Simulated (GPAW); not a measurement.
# Near-edge structure at the As K edge of zinc-blende (GaAs)₁₋ₓ(AlAs)ₓ at x = 0.25, part 3 of 3

Aim: the As K edge in zinc-blende (GaAs)₁₋ₓ(AlAs)ₓ at x = 0.25, one member of a composition series.

GPAW 26.7.0; X-ray absorption from dipole matrix elements to empty bands, plane-wave PAW LDA.

So far. Step 5 (Spectrum with XCH, As atom 6): Main maxima below 27 eV (height): 4.6 eV (1.50), 7.2 eV (1.35), 13.4 eV (0.86), 18.4 eV (0.92) and 25.8 eV (1.05). A K edge sees empty p states on the absorber. Step 5 (Spectrum with XCH, As atom 6): The energy difference (zero at 11881 eV) isn't read as a photon energy: for so heavy an absorber the terms left out (the hole's spin, the functional's error) amount to tens of eV or more.

### Step 7. Spectrum with XCH, Ga atom 1

The holes are 8.0 Å apart. The excited electron is kept in the cell, where it fills the lowest empty states and screens the hole. After the field has converged, empty bands are computed with the density fixed and the dipole matrix elements are summed.

The absorber has 4 As at 2.45 Å (tetrahedral).

xas.py reads:

```python
import numpy as np
from ase import Atoms
from ase.parallel import parprint, paropen
from gpaw import GPAW, PW, FermiDirac, Mixer, MixerDif, setup_paths
from gpaw.test import gen
setup_paths.insert(0, '.')
gen('Ga', name='fch1s', xcname='LDA', corehole=(1, 0, 1), write_xml=True)
from gpaw.mpi import world
world.barrier()

atoms = Atoms('GaAsGaAsGaAsAlAsGaAsAlAsGaAsGaAs',
    cell=[[0, 5.655, 5.655],
     [5.655, 0, 5.655],
     [5.655, 5.655, 0]],
    scaled_positions=[[0.9985055, 0.0002857, 0.0005782],
     [0.1240094, 0.1242054, 0.1263815],
     [0.0006597, 0.9993822, 0.5016571],
     [0.1272886, 0.1243238, 0.6253068],
     [0.998258, 0.4995009, 0.00082],
     [0.1220262, 0.6248762, 0.1265237],
     [0.0003329, 0.4984126, 0.5010439],
     [0.1246252, 0.6241614, 0.6257029],
     [0.499305, 0.9988666, 0.998967],
     [0.6233493, 0.1235127, 0.1253245],
     [0.5014822, 0.9993812, 0.4998739],
     [0.6255587, 0.1258352, 0.6238623],
     [0.4971265, 0.4986938, 0.9986953],
     [0.623074, 0.6237661, 0.1235631],
     [0.4999947, 0.5013913, 0.4988753],
     [0.6261017, 0.625184, 0.6234875]],
    pbc=True)
atoms.calc = calc = GPAW(legacy_gpaw=True, mode=PW(400, force_complex_dtype=True), xc='LDA', setups={0: 'fch1s'},
    kpts={'size': (3, 3, 3), 'gamma': True}, occupations=FermiDirac(0.04),
    charge=-1, mixer=Mixer(0.1, 5, 50), maxiter=150,
    convergence={'density': 0.0001, 'eigenstates': 1e-6}, txt='scf.txt')
energy = atoms.get_potential_energy() + calc.get_reference_energy()
ef = calc.get_fermi_level()
out = dict(energy=energy, fermi=ef, forces=atoms.get_forces().tolist())
parprint(f'all-electron energy {energy:.4f} eV, Fermi level {ef:.4f} eV')
ev = np.array([[calc.get_eigenvalues(k, s) for k in range(len(calc.get_ibz_k_points()))] for s in range(calc.get_number_of_spins())])
out['homo'], out['lumo'], out['counts'] = ev[ev < ef].max(), ev[ev > ef].min(), sorted(set((ev < ef).sum((0, 2)).tolist()))
out['filled'] = (ev[:, 0] < ef).sum(1).tolist()

from ase.units import Ha
from gpaw.xas import dipole_matrix_elements
nb = int(calc.get_number_of_electrons() / 2) + 185
top, nb = nb, nb + 8 + nb // 12
nscf = calc.fixed_density(kpts={'size': (4, 4, 4), 'gamma': True}, nbands=nb,
    convergence={'bands': top, 'eigenstates': 5e-3}, maxiter=60, txt='nscf.txt')
cell = atoms.cell.array
ops = [cell.T @ U.T @ np.linalg.inv(cell.T) for U in nscf.wfs.kd.symmetry.op_scc]
filled = [32]  # bands filled in the ground state, by spin
E = np.arange(-6, 30, 0.1)
fwhm = np.interp(E, [4, 25], [1.82, 3.5])
Y, X, zero, highest = 0, 0, 1e9, 1e9
for spin in range(nscf.get_number_of_spins()):
    wfs = nscf.wfs
    mine = wfs.bd.get_slice()  # this rank's bands
    A = dipole_matrix_elements(wfs.setups[0])
    eps = np.zeros((wfs.kd.nibzkpts, nb))
    d = np.zeros((3, A.shape[1], wfs.kd.nibzkpts, nb), complex)
    for kpt in wfs.kpt_u:
        if kpt.s == spin and 0 in kpt.P_ani:
            eps[kpt.k, mine] = kpt.eps_n * Ha
            d[:, :, kpt.k, mine] = (kpt.weight * wfs.nspins / 2) ** 0.5 * np.inner(A, kpt.P_ani[0])
    world.sum(eps)
    world.sum(d)
    T = np.einsum('amkn,bmkn->abkn', d, d.conj()).real
    T = sum(np.einsum('ai,ijkn,bj->abkn', R, T, R) for R in ops) / len(ops)
    empty = np.ones_like(eps, bool) & (np.arange(nb) >= filled[spin])
    zero, highest = min(zero, eps[empty].min()), min(highest, eps[:, top - 1].min())
    lines = [(eps, T, empty)] if spin == 0 else lines + [(eps, T, empty)]
for eps, T, empty in lines:
    f = np.einsum('aakn->akn', T).reshape(3, -1)
    x = eps.ravel() - zero
    w = np.interp(x, E, fwhm) / 2.35482
    g = np.exp(-0.5 * ((E[:, None] - x) / w) ** 2) / (w * (2 * np.pi) ** 0.5)
    Y = Y + (f * empty.ravel()) @ g.T
    X = X + (f * ~empty.ravel()) @ g.T
out.update(E=E.round(2).tolist(), xas=Y.tolist(), xes=X.tolist(), zero=zero, valid=highest - zero, nk=len(eps), nb=nb)
for i in range(0, len(E), 10):
    parprint(f'{E[i]:7.2f}', *(f'{v:10.3e}' for v in Y[:, i]))
import json
with paropen('out.json', 'w') as f:
    json.dump(out, f)
```

Command:

```console
$ OMP_NUM_THREADS=1 mpirun -n 4 gpaw python xas.py
```

Numbers of over 12 decimals in the logs are rounded to 6 here.

Log:

```text
Input parameters:
  charge: -1
  convergence: {density: 0.0001,
                eigenstates: 1e-06}
  kpts: {gamma: True,
         size: (3, 3, 3)}
  maxiter: 150
  mixer: {backend: pulay,
          beta: 0.1,
          method: separate,
          nmaxold: 5,
          weight: 50}
  mode: {ecut: 400.0,
         force_complex_dtype: True,
         name: pw}
  occupations: {fixmagmom: False,
[...]
*p    :     0.576803
*d    :     0.000000
--------------------------------

Diagonalizing with gridspacing h=0.050

state   all-electron     PAW
-------------------------------
4s:      -0.729245    -0.729478
4p:      -0.423197    -0.423398
*d:                   -0.111370
*f:                   -0.021469
-------------------------------
all-electron energy -811061.6025 eV, Fermi level 5.6887 eV
[...]
28.00  1.231e-07  1.232e-07  1.214e-07
  29.00  1.259e-07  1.259e-07  1.237e-07
[key lines of the parts left out:]
Converged after 16 iterations.
Dipole moment: (-26.921092, -26.832483, -26.744804) |e|*Ang
Free energy:    -86.729955
Fermi level: 5.68869
```

Run time: 5.8 min. Hardware: 4 MPI ranks of Arm Neoverse V1, shared host; peak memory 0.73 GiB; 23 min of CPU time.

The Ga K spectrum, Ga atom 1, excited-electron core hole (neutral cell) (energy from the bottom of the conduction band, which holds the excited electron; intensity scaled to a mean of 1 over the first 20 eV):

| E (eV) | isotropic | ε ∥ x | ε ∥ z |
| --- | --- | --- | --- |
| -2.0 | 0.00 | 0.00 | 0.00 |
| -1.5 | 0.00 | 0.00 | 0.00 |
| -1.0 | 0.01 | 0.01 | 0.01 |
| -0.5 | 0.03 | 0.03 | 0.03 |
| 0.0 | 0.10 | 0.10 | 0.10 |
| 0.5 | 0.23 | 0.23 | 0.23 |
| 1.0 | 0.44 | 0.44 | 0.44 |
| 1.5 | 0.69 | 0.69 | 0.67 |
| 2.0 | 0.94 | 0.95 | 0.92 |
| 2.5 | 1.18 | 1.20 | 1.14 |
| 3.0 | 1.42 | 1.44 | 1.38 |
| 3.5 | 1.67 | 1.68 | 1.66 |
| 4.0 | 1.88 | 1.87 | 1.91 |
| 4.5 | 1.89 | 1.86 | 1.96 |
| 5.0 | 1.69 | 1.65 | 1.76 |
| 5.5 | 1.40 | 1.37 | 1.44 |
| 6.0 | 1.16 | 1.15 | 1.18 |
| 6.5 | 1.05 | 1.05 | 1.04 |
| 7.0 | 1.01 | 1.02 | 0.99 |
| 7.5 | 0.99 | 1.01 | 0.96 |
| 8.0 | 0.96 | 0.98 | 0.91 |
| 8.5 | 0.91 | 0.94 | 0.86 |
| 9.0 | 0.88 | 0.90 | 0.84 |
| 9.5 | 0.89 | 0.91 | 0.86 |
| 10.0 | 0.93 | 0.94 | 0.91 |
| 10.5 | 1.00 | 1.00 | 1.00 |
| 11.0 | 1.10 | 1.09 | 1.11 |
| 11.5 | 1.19 | 1.18 | 1.21 |
| 12.0 | 1.25 | 1.24 | 1.27 |
| 12.5 | 1.24 | 1.23 | 1.25 |
| 13.0 | 1.17 | 1.17 | 1.18 |
| 13.5 | 1.06 | 1.06 | 1.06 |
| 14.0 | 0.94 | 0.94 | 0.95 |
| 14.5 | 0.83 | 0.83 | 0.84 |
| 15.0 | 0.75 | 0.74 | 0.76 |
| 15.5 | 0.69 | 0.68 | 0.70 |
| 16.0 | 0.66 | 0.65 | 0.68 |
| 16.5 | 0.67 | 0.66 | 0.69 |
| 17.0 | 0.70 | 0.69 | 0.72 |
| 17.5 | 0.74 | 0.73 | 0.76 |
| 18.0 | 0.78 | 0.77 | 0.79 |
| 18.5 | 0.79 | 0.79 | 0.80 |
| 19.0 | 0.79 | 0.79 | 0.78 |
| 19.5 | 0.77 | 0.77 | 0.76 |
| 20.0 | 0.75 | 0.75 | 0.74 |
| 20.5 | 0.73 | 0.74 | 0.73 |
| 21.0 | 0.73 | 0.73 | 0.72 |
| 21.5 | 0.73 | 0.73 | 0.72 |
| 22.0 | 0.72 | 0.73 | 0.72 |
| 22.5 | 0.72 | 0.72 | 0.72 |
| 23.0 | 0.71 | 0.71 | 0.71 |
| 23.5 | 0.70 | 0.71 | 0.70 |
| 24.0 | 0.70 | 0.70 | 0.70 |
| 24.5 | 0.69 | 0.70 | 0.69 |
| 25.0 | 0.70 | 0.70 | 0.70 |
| 25.5 | 0.70 | 0.71 | 0.70 |
| 26.0 | 0.72 | 0.72 | 0.71 |
| 26.5 | 0.73 | 0.73 | 0.73 |
| 27.0 | 0.75 | 0.75 | 0.74 |
| 27.5 | 0.76 | 0.77 | 0.76 |
| 28.0 | 0.77 | 0.78 | 0.77 |

Main maxima below 27 eV (height): 4.2 eV (1.92), 12.2 eV (1.25) and 18.6 eV (0.79). 

The energy difference (zero at 10381 eV) isn't read as a photon energy: for so heavy an absorber the terms left out (the hole's spin, the functional's error) amount to tens of eV or more.

### Step 8. Summary of results

| Item | Value |
| --- | --- |
| absorber and edge | As K, atom 6 of the ground-state input (counted from 1) |
| surroundings | 1 Al at 2.45 Å and 3 Ga at 2.45 Å (tetrahedral) |
| highest intensity below 24 eV | 4.6 eV above the zero, height 1.50 |

**Reading.** The As K edge of atom 6, with 1 Al at 2.45 Å and 3 Ga at 2.45 Å (tetrahedral), has its highest intensity of the first 24 eV at 4.6 eV above the zero, 1.5 times the mean level of the first 20 eV (Gaussian full width 2.14 eV up to 4 eV, rising linearly to 3.5 eV at 25 eV). The script folds with a Gaussian, whereas the core hole's own line is a Lorentzian, so the onset is too steep and the first peak too high.

[Banner, clock and machine lines of the logs are left out without a mark of their own.]

[Logs are printed without paths, hosts, clocks, repeated set-up lines and the standing remarks that a program may print on its own settings, such as how far it seeks lower states.]

[Hosts, paths, dates, database ids (printed as entryN), source tags and the programs' standing remarks are cut or masked in the printed files.]

[Lists of maxima count a maximum above −3 eV only where it reaches 4 % of the highest in the window and stands out from its surroundings by 2 % of it (1.5 % where it reaches 55 %); shoulders and weaker maxima are passed over, and of the rest the first, up to two pre-edge ones and the few strongest are named.]
